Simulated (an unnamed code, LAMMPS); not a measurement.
# A ladder of settings on Al55Cu45 (at. %) with crystalline order left by the classical run (74 atoms), part 2 of 2

One fixed geometry of Al55Cu45 (at. %) with crystalline order left by the classical run (74 atoms) is solved on a ladder of settings. A setting counts as converged where the r.m.s. difference of forces stays under 1 % of the r.m.s. force.

unnamed code; Kohn-Sham DFT, PBE, PAW (set soft_2), plane waves.

The cell: 41 Al and 33 Cu. The quench rate of 5 K/ps is orders of magnitude faster than experiment. The starting topology of bonds comes from the classical model.

So far. Step 9 (Cutoff 250 eV): Forces differ from the reference by 79 meV/Å r.m.s., 18 % of their size, far over a tolerance of 1 %; the energy by +1181 meV/atom and the pressure by +3.2 GPa. The setting is coarser than the default on purpose. Step 10 (Γ point alone): Forces differ from the reference by 127 meV/Å r.m.s., 29 % of their size, far over a tolerance of 1 %; the energy by -150 meV/atom and the pressure by -0.57 GPa. The setting is coarser than the default on purpose.

## 12. What the reference run shows (continued)

ELF in the ac plane at fractional y = 0.117, with atoms of Al and Cu within 0.2 Å of it. It is the smooth field of the valence electrons, not physical close to the nuclei.

Values, 13 rows by 16 columns, each cell a mean:
```
0.49 0.51 0.55 0.50 0.41 0.60 0.59 0.34 0.43 0.39 0.24 0.21 0.25 0.64 0.27 0.29
0.50 0.32 0.47 0.40 0.29 0.42 0.32 0.12 0.16 0.47 0.26 0.22 0.19 0.18 0.20 0.40
0.27 0.07 0.31 0.41 0.24 0.30 0.47 0.34 0.44 0.39 0.18 0.17 0.19 0.25 0.25 0.44
0.63 0.43 0.44 0.27 0.23 0.26 0.23 0.32 0.30 0.21 0.30 0.58 0.21 0.34 0.43 0.56
0.52 0.34 0.26 0.19 0.43 0.56 0.19 0.28 0.32 0.31 0.22 0.27 0.24 0.52 0.26 0.28
0.61 0.53 0.45 0.42 0.23 0.20 0.31 0.46 0.22 0.37 0.41 0.24 0.31 0.44 0.12 0.15
0.66 0.40 0.14 0.40 0.44 0.28 0.41 0.39 0.10 0.14 0.48 0.35 0.38 0.53 0.51 0.52
0.40 0.34 0.16 0.37 0.44 0.37 0.54 0.70 0.49 0.46 0.56 0.50 0.25 0.41 0.44 0.29
0.24 0.46 0.58 0.52 0.53 0.32 0.26 0.58 0.49 0.32 0.42 0.32 0.08 0.22 0.48 0.22
0.50 0.21 0.32 0.32 0.48 0.20 0.11 0.39 0.42 0.25 0.30 0.47 0.42 0.52 0.33 0.33
0.37 0.19 0.30 0.36 0.52 0.59 0.49 0.50 0.27 0.27 0.29 0.22 0.34 0.33 0.23 0.26
0.22 0.29 0.46 0.42 0.34 0.53 0.41 0.30 0.21 0.42 0.48 0.19 0.27 0.24 0.24 0.22
0.34 0.38 0.54 0.19 0.07 0.42 0.48 0.37 0.31 0.20 0.18 0.22 0.20 0.31 0.20 0.29
```
Columns run along a (10.2 Å), rows up along c (10.2 Å). Atoms in or near the plane, at fractional coordinates: Al at (0.93, 0.59), Al at (0.14, 0.45), Al at (0.47, 0.88), Al at (0.38, 0.28), Al at (0.78, 0.35), Al at (0.54, 0.50), Cu at (0.84, 0.97), Cu at (0.00, 0.23), Cu at (0.31, 0.66), Cu at (0.70, 0.71), Cu at (0.62, 0.13).

Valence density in the ac plane at fractional y = 0.117, with atoms of Al and Cu within 0.2 Å of it. It is the smooth field of the valence electrons, not physical close to the nuclei.

Ten steps, logarithmic in the rise over the least value, from '0' (0 e/Å³) to '9' (52 e/Å³), each cell a mean:
```
00000000000000000000003798310
00000000000000000000002575200
00000000000000000000000121000
00000000000000000000000000000
00000000000000000000100000000
00000000000000000013531000000
00000001443100000027973000000
00000014896200000026862000000
00000014796200000012321000000
00000001342100000000000000000
00000000000000000000000000000
00000000000000000000000000000
00000000000000000000000000000
00000000000000000000000000000
00000000000000000000000000000
00000000000000000000000000000
32100000000000000000000000012
86200000000000000000000000136
97300000000000000111000000138
54100000000000002564100000024
10000000000000014896200000001
00000000000000013775100000000
00000000000000001231000121000
00000000000000000000002575200
```
Columns run along a (10.2 Å), rows up along c (10.2 Å). Atoms in or near the plane, at fractional coordinates: Al at (0.93, 0.59), Al at (0.14, 0.45), Al at (0.47, 0.88), Al at (0.38, 0.28), Al at (0.78, 0.35), Al at (0.54, 0.50), Cu at (0.84, 0.97), Cu at (0.00, 0.23), Cu at (0.31, 0.66), Cu at (0.70, 0.71), Cu at (0.62, 0.13).

Within 0.4 eV of the Fermi level the largest share is Al p (48 % of the projected weight).

## 13. Distances and neighbours

Bonds and neighbours are counted at the geometry of the runs.

Density 4.97 g/cm³, 14.47 Å³ an atom.

Pair distribution functions g(r), in bins of 0.2 Å:

```
r (Å)  total  Al-Al  Al-Cu  Cu-Cu
 2.30   0.06   0.00   0.06   0.14
 2.50   2.24   1.17   2.30   3.70
 2.70   4.30   4.08   4.78   3.46
 2.90   1.77   2.21   1.84   0.95
 3.10   0.66   0.97   0.49   0.58
 3.30   0.44   0.46   0.52   0.21
 3.50   0.30   0.34   0.28   0.32
 3.70   0.42   0.40   0.46   0.34
 3.90   0.58   0.41   0.74   0.46
 4.10   0.56   0.55   0.63   0.42
 4.30   0.67   0.65   0.65   0.76
 4.50   1.48   1.09   1.65   1.69
 4.70   1.84   1.90   1.83   1.78
 4.90   1.55   1.76   1.46   1.47
```

Neighbours by pair of elements; one cutoff, the widest of the pairs' first minima of g(r), serves all pairs of this metal:

```
pair A-B  cutoff (Å)  bonds  mean length (Å)  spread (Å)  shortest (Å)  B about A  A about B
   Al-Al        3.23    129             2.79       0.163          2.46       6.29       6.29
   Al-Cu        3.23    223             2.73       0.164          2.38       5.44       6.76
   Cu-Cu        3.23     80             2.68       0.179          2.39       4.85       4.85
```

How many atoms have how many bonded neighbours:

```
element  mean  10  11  12  13
     Al  11.7   1  11  27   2
     Cu  11.6   2  11  18   2
```

Bond length by coordination (bonds to H left out):

```
element  coordination  atoms  mean bond length (Å)
     Al            10      1                  2.83
     Al            11     11                  2.75
     Al            12     27                  2.76
     Al            13      2                  2.81
     Cu            10      2                  2.64
     Cu            11     11                  2.69
     Cu            12     18                  2.72
     Cu            13      2                  2.78
```

For some of the pairs, g(r) has its first main peak near 2.7 Å (Al-Al), 2.7 Å (Al-Cu) and 2.6 Å (Cu-Cu). With the cutoffs above, 66 % of Al atoms have 12 and 55 % of Cu atoms have 12 bonded neighbours.

The surroundings of Cu53, which has 13 bonded neighbours where the commonest count for Cu is 12, nearest first, numbered as they follow in the input and with coordinates relative to it.

```
atom      x      y      z  distance (Å)  bonds     Fx     Fy  Fz (eV/Å)
Cu53   0.00   0.00   0.00          0.00     13   0.21   0.90       0.61
Cu70   0.40  -1.61  -1.75          2.41     12   0.29  -0.38      -0.67
Cu46  -1.79  -1.69  -0.39          2.49     10  -0.06  -0.22       0.23
Cu49   1.93  -1.67   0.51          2.60     11  -0.01   0.02      -0.22
Cu62   0.56   1.45  -2.10          2.61     13   0.14  -0.27      -0.15
Al13  -2.09   1.54  -0.41          2.63     12   0.59  -0.29       0.22
Al14  -0.24  -1.75   1.96          2.64     12  -0.44   0.09      -0.09
Al23  -0.42   1.67   2.17          2.77     11  -0.50  -0.21      -0.56
Cu45  -2.32  -0.17   1.56          2.81     12   0.00   0.04      -0.11
Al32   1.69   0.01   2.27          2.83     12   0.31  -0.31       0.64
Al10   2.41   1.55   0.31          2.88     11  -0.82  -0.38      -0.12
Al15  -1.57  -0.34  -2.50          2.97     13   0.14   0.53       0.31
Cu57   2.53  -0.48  -1.59          3.03     11   0.49   0.34      -0.28
Al41   0.40   3.10  -0.09          3.12     12  -1.10   0.27      -0.16
```

The column of bonds counts only the pairs Al-Al within 3.23 Å, Al-Cu within 3.23 Å, Cu-Cu within 3.23 Å; other neighbours, such as metal atoms beside each other in a compound, aren't counted, and periodic images can show an atom twice.

## 14. Results

```
free energy per atom        : -3252.2967 eV/atom
pressure                    : 0.01028 GPa
r.m.s. force component      : 0.4399 eV/Å
wall time of the 8 DFT runs : 24 min
```

Tightening the reference moves its forces by 0.11 % with a cutoff of 500 eV, within the tolerance. No finished run tests a denser k-mesh on its own, so convergence there is open, and in a cell without a clear gap sampling can be the largest error. Of the other numerical variants, support functions low (0.23 %) and support functions medium (0.23 %) stay within 1 % of the reference; cutoff 250 eV (18 %) and Γ point alone (29 %) lie over 1 %. Among the changes of functional, dispersion, potentials or spin set against this reference, functional RPBE moves the forces most, by 29 meV/Å r.m.s. (6.5 %). Differences between support functions and plane waves include what basis error the plane-wave run still has.

79 levels are partly filled, by over 2 % (on the run's k-points), as in a metal. With the cutoffs above, 66 % of Al atoms have 12 and 55 % of Cu atoms have 12 bonded neighbours.

**Limits.** The force components of 0.44 eV/Å r.m.s. hold both thermal displacement and the mismatch between the potential that made the cell and DFT. The pressure of a single frame lacks the kinetic term.

Wall times in the study that this comes from, which may hold more runs than are used here (Al41Cu33, 74 atoms), on shared hosts:

| program | run | level | k-mesh | cutoff | hardware | wall time |
| --- | --- | --- | --- | --- | --- | --- |
| unnamed code | SCF and DOS | PBE | 2×2×2 | 420 eV | 4 threads of Arm Neoverse V1 | 3.9 min |
| unnamed code | SCF and DOS | RPBE | 2×2×2 | 420 eV | 4 threads of Arm Neoverse V1 | 3.6 min |
| unnamed code | SCF | PBE, low-accuracy support functions | 2×2×2 | 420 eV | 4 threads of Arm Neoverse V1 | 3.1 min |
| unnamed code | SCF and DOS | PBE+D4 | 2×2×2 | 420 eV | 4 threads of Arm Neoverse V1 | 3.6 min |
| unnamed code | SCF and DOS | PBE | 2×2×2 | 500 eV | 4 threads of Arm Neoverse V1 | 4.6 min |
| unnamed code | SCF | PBE, medium-accuracy support functions | 2×2×2 | 420 eV | 4 threads of Arm Neoverse V1 | 3.1 min |
| unnamed code | SCF and DOS (altered settings) | PBE | 2×2×2 | 250 eV | 4 threads of Arm Neoverse V1 | 1.7 min |
| unnamed code | SCF and DOS (altered settings) | PBE | 1×1×1 | 420 eV | 4 threads of Arm Neoverse V1 | 24 s |

[Logs are printed without paths, hosts, clocks, repeated set-up lines and the standing remarks that a program may print on its own settings, such as how far it seeks lower states.]

[Hosts, paths, dates, database ids (printed as entryN), source tags and the programs' standing remarks are cut or masked in the printed files.]
